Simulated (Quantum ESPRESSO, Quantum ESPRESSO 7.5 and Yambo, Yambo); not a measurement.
**Excitons of WS2 (2H monolayer) on ever denser meshes**

How far does the k mesh set the exciton binding of WS2 (2H monolayer)?

Method: PBE and many-body steps on it, plane waves, in Quantum ESPRESSO 7.5 and Yambo 5.3.0.

### Step 1. Starting point

The cell holds 3 atoms: 1 W and 2 S. Its edges and angles: a = 3.187 Å, b = 3.187 Å, c = 16.000 Å, α = 90.0°, β = 90.0°, γ = 120.0°. Vacuum lies along c.

The structure was relaxed with PBE. The runs that relaxed it are not among those shown. Spin-orbit coupling is left out unless a step names it.

### Step 2. Empty states on the mesh, 6×6×1 mesh, 79 bands

This step: Quantum ESPRESSO 7.5; DFT, PBE, plane waves, norm-conserving pseudopotentials.

The sums over transitions need many empty states on a uniform mesh; this step solves for them.

pw.in reads:

```
&control
  calculation = 'nscf'
  prefix = 'x'
  outdir = 'o'
  pseudo_dir = 'pseudo'
/
&system
  ibrav = 0
  nat = 3
  ntyp = 2
  ecutwfc = 62.0
  nbnd = 79
  force_symmorphic = .true.
/
&electrons
  conv_thr = 1e-9
  electron_maxstep = 80
  diago_full_acc = .true.
  diago_thr_init = 5e-6
/
ATOMIC_SPECIES
  W 183.84 W.upf
  S 32.06 S.upf
CELL_PARAMETERS angstrom
  3.1869316859 0.0000000000 0.0000000000
  -1.5934658430 2.7599638001 0.0000000000
  0.0000000000 0.0000000000 16.0000000000
ATOMIC_POSITIONS crystal
  W 0.3333333333 0.6666666667 0.5000000000
  S 0.6666666667 0.3333333333 0.5982131477
  S 0.6666666667 0.3333333333 0.4017868523
K_POINTS automatic
  6 6 1 0 0 0
```

Started as:

```sh
OMP_NUM_THREADS=1 mpirun -n 8 pw.x -nk 4 -in pw.in > pw.out
```

The log of the run:

```text
Program PWSCF v.7.5 starts

     This program is part of the open-source Quantum ESPRESSO suite
     for quantum simulation of materials; please cite
         "P. Giannozzi et al., J. Phys.:Condens. Matter 21 395502 (2009);
         "P. Giannozzi et al., J. Phys.:Condens. Matter 29 465901 (2017);
         "P. Giannozzi et al., J. Chem. Phys. 152 154105 (2020);
     in publications or presentations arising from this work. More details at

     Atomic positions and unit cell read from directory:
     o/x.save/

     Message from routine setup:
[...]
26.1369  26.8727  26.9562  27.3946  27.6444  28.2501  28.9000  29.1070
    29.1360  29.5863  30.2448  30.9120  31.0944  31.1392  32.2435  32.4466
    32.4602  33.7400  33.8348  34.3653  34.4178  34.4609  34.8929

          k = 0.0000-0.5774 0.0000 (  7782 PWs)   bands (ev):

     [... further k-points ...]

     highest occupied, lowest unoccupied level (ev):     0.6479    2.4592

     XML data file, pseudopotentials, collected wavefunctions

=------------------------------------------------------------------------------=
   JOB DONE.
=------------------------------------------------------------------------------=
```

Elapsed: 6.5 s, on 8 MPI ranks of Arm Neoverse V1, shared host; peak memory 0.61 GiB.

Numbers from this step:

```
gap                                                           : 1.811 eV
k of the valence top                                          : 0.3333, 0.3333, 0
k of the conduction bottom                                    : 0.3333, 0.3333, 0
least direct gap                                              : 1.811 eV
k points computed                                             : 7
lowest point of the top converged band, above the valence top : 32.10 eV
```

On this mesh the gap is 1.811 eV.

The density comes from a self-consistent run that is not shown.

### Step 3. Conversion and set-up

This step: Yambo 5.3.0; conversion and set-up on PBE, plane waves, norm-conserving pseudopotentials.

The states are converted to the many-body program's format and the q mesh is built.

Started as:

```sh
(cd o/x.save; p2y > p2y.log; mv SAVE ../..); yambo > setup.log
```

The log of the run:

```text
 Yambo, version 5.3.0

 [02] CORE Variables Setup
 =========================

  [02.01] Unit cells
  ==================

  Cell kind             :  HCP
  Atoms in the cell     :  W  S
  number of W  atoms    :  1
  number of S  atoms    :  2

  List of atomic masses
  Mass of W     :  183.8400
  Mass of S     :  32.06000

  List of atomic coordinates    : [cc]
  W1       : -0.36411E-09   3.4771       15.118      order 1
  S1       :   3.01121   1.73853  18.08734  order 2
  S2       :   3.01121   1.73853  12.14827  order 3

[...]
BZ  Q-points                                      :   36

 K/Q-points units:
 rlu = crystal or reduced units; cc = cartesian coordinates; iku = interal k-units

 Q [1]          [rlu]:  0.000000  0.000000  0.000000
 Q [2]          [rlu]:  0.66288E-17  0.16667       0.0000
 Q [3]          [rlu]:  0.13258E-16  0.33333       0.0000
 Q [4]          [rlu]: -0.19887E-16 -0.50000       0.0000
 Q [5]          [rlu]:  0.166667  0.166667  0.000000
 Q [6]          [rlu]:  0.166667  0.333333  0.000000
 Q [7]          [rlu]:  0.333333  0.333333  0.000000

  [03.01] X indexes
  =================

   [03.01.01] Sigma indexes
   ========================

 [06] Game Over & Game summary
```

Hardware: 1 MPI rank.

### Step 4. Screening and self-energy, 6×6×1 mesh, 79 bands, screening to 108.8 eV

Now the one-shot GW correction: screening in the RPA, then the self-energy of the levels asked for.

This step: G0W0 on PBE, plane waves, norm-conserving pseudopotentials.

gw1.in reads:

```
HF_and_locXC
gw0
dyson
ppa
em1d
rim_cut
rim_w
RandQpts= 3000000
RandGvec= 100 RL
CUTGeo= "slab z"
RandGvecW= 9 RL
EXXRLvcs= 62 Ry
VXCRLvcs= 248 Ry
Chimod= "HARTREE"
% BndsRnXp
 1 | 79 |
%
NGsBlkXp= 8 Ry
% LongDrXp
 1 | 1 | 0 |
%
% GbndRnge
 1 | 79 |
%
DysSolver= "n"
ExtendOut
PPAPntXp= 27.21138 eV
% QPkrange
 7 | 7 | 12 | 15 |
 1 | 1 | 12 | 15 |
%
```

Started as:

```sh
OMP_NUM_THREADS=2 mpirun -n 4 yambo -F gw1.in -J gw1 -C gw1 > gw1.log
```

The log of the run:

```text
 Yambo, version 5.3.0

 [02] CORE Variables Setup
 =========================

  [... cell, symmetries and grids as in the set-up ...]

  [02.05] Energies & Occupations
  ==============================

  [X] === General ===
  [X] Electronic Temperature                        :  0.000000  0.000000 [eV K]
  [X] Bosonic    Temperature                        :  0.000000  0.000000 [eV K]
  [X] Finite Temperature mode                       : no
  [X] El. density                                   :  0.18475E+24 [cm-3]
[...]
QP @ state[ 1 ] b range                          :  12  15
  QP @ state[ 2 ] K range                          :   7   7
  QP @ state[ 2 ] b range                          :  12  15
  GF energies kind                                 : Perdew, Burke & Ernzerhof(X)+Perdew, Burke & Ernzerhof(C)
  GF WF`s kind                                     : Perdew, Burke & Ernzerhof(X)+Perdew, Burke & Ernzerhof(C)
  Xs energies kind                                 : Perdew, Burke & Ernzerhof(X)+Perdew, Burke & Ernzerhof(C)
  Xs WF`s kind                                     : Perdew, Burke & Ernzerhof(X)+Perdew, Burke & Ernzerhof(C)

 [14] Game Over & Game summary
```

Numbers from this step:

```yaml
g0w0_gap_on_the_points_computed: 2.857 eV
starting_gap_on_the_mesh: 1.811 eV
k_of_the_valence_top: 0.3333, 0.3333, 0
k_of_the_conduction_bottom: 0.3333, 0.3333, 0
least_direct_g0w0_gap_on_the_computed_points: 2.857 eV
```

The gap on the mesh goes from 1.81 eV to 2.86 eV, a correction of +1.05 eV.

The gap opens by 1.045 eV; the next steps shift the empty bands rigidly by 1.045 eV.

### Step 5. Empty states on the mesh, 6×6×1 mesh, 29 bands

This step: Quantum ESPRESSO 7.5; DFT, PBE, plane waves, norm-conserving pseudopotentials.

pw.in: that of step 2 with these lines changed.

```diff
@@ -11,3 +11,3 @@
   ecutwfc = 62.0
-  nbnd = 79
+  nbnd = 29
   force_symmorphic = .true.
```

Started as:

```sh
OMP_NUM_THREADS=1 mpirun -n 8 pw.x -nk 4 -in pw.in > pw.out
```

The log of the run:

```text
[banner, memory and clock lines left out]
Program PWSCF v.7.5 starts

     Atomic positions and unit cell read from directory:
     o/x.save/

     Message from routine setup:
     using ibrav=0 with symmetry is DISCOURAGED, use correct ibrav instead

     bravais-lattice index     =            0
     lattice parameter (alat)  =       6.0224  a.u.
     unit-cell volume          =     949.7137 (a.u.)^3
     number of atoms/cell      =            3
     number of atomic types    =            2
     number of electrons       =        26.00
[...]
11.0970  11.0970  13.2148  13.3276  13.3276

          k = 0.0000 0.1925 0.0000 (  7875 PWs)   bands (ev):

[...]
11.6769  11.7595  12.2503  13.1979  13.4345

          k = 0.0000 0.3849 0.0000 (  7849 PWs)   bands (ev):

[...]
-3.8279  -2.4095  -1.2667  -0.9644  -0.5400   3.1980   3.2302   4.2637
     5.0843   7.2482   7.8721   7.9008   9.0578   9.0692  10.5274  11.0238
    12.1788  12.2740  12.6270  13.0613  14.6271

          k = 0.0000-0.5774 0.0000 (  7782 PWs)   bands (ev):

     [... further k-points ...]

     highest occupied, lowest unoccupied level (ev):     0.6479    2.4592

     XML data file, pseudopotentials, collected wavefunctions
```

Elapsed: 2.4 s, on 8 MPI ranks; peak memory 0.47 GiB; 18 s of CPU time.

This step gave:

- gap: 1.811 eV
- k of the valence top: 0.3333, 0.3333, 0
- k of the conduction bottom: 0.3333, 0.3333, 0
- least direct gap: 1.811 eV
- k points computed: 7
- lowest point of the top converged band, above the valence top: 12.30 eV

On this mesh the gap is 1.811 eV.

### Step 6. Conversion and set-up

This step: Yambo 5.3.0; conversion and set-up on PBE, plane waves, norm-conserving pseudopotentials.

Started as:

```sh
(cd o/x.save; p2y > p2y.log; mv SAVE ../..); yambo > setup.log
```

The log of the run:

```text
 Yambo, version 5.3.0

 [02] CORE Variables Setup
 =========================

  [02.01] Unit cells
  ==================

  Cell kind             :  HCP
  Atoms in the cell     :  W  S
  number of W  atoms    :  1
  number of S  atoms    :  2

  List of atomic masses
  Mass of W     :  183.8400
  Mass of S     :  32.06000

  List of atomic coordinates    : [cc]
  W1       : -0.36411E-09   3.4771       15.118      order 1
  S1       :   3.01121   1.73853  18.08734  order 2
  S2       :   3.01121   1.73853  12.14827  order 3

[...]
BZ  Q-points                                      :   36

 K/Q-points units:
 rlu = crystal or reduced units; cc = cartesian coordinates; iku = interal k-units

 Q [1]          [rlu]:  0.000000  0.000000  0.000000
 Q [2]          [rlu]:  0.66288E-17  0.16667       0.0000
 Q [3]          [rlu]:  0.13258E-16  0.33333       0.0000
 Q [4]          [rlu]: -0.19887E-16 -0.50000       0.0000
 Q [5]          [rlu]:  0.166667  0.166667  0.000000
 Q [6]          [rlu]:  0.166667  0.333333  0.000000
 Q [7]          [rlu]:  0.333333  0.333333  0.000000

  [03.01] X indexes
  =================

   [03.01.01] Sigma indexes
   ========================

 [06] Game Over & Game summary
```

[end of part 1 of 5]

[Paths, hosts, dates, memory and timing lines, banners, echoed tables and standing remarks are left out of the program output.]

[Logs are printed without paths, hosts, clocks, repeated set-up lines and the standing remarks that a program may print on its own settings, such as how far it seeks lower states.]

[Runs of the session that timed out or met a known fault of the program may be left out.]

[Hosts, paths, dates, database ids (printed as entryN), source tags and the programs' standing remarks are cut or masked in the printed files.]
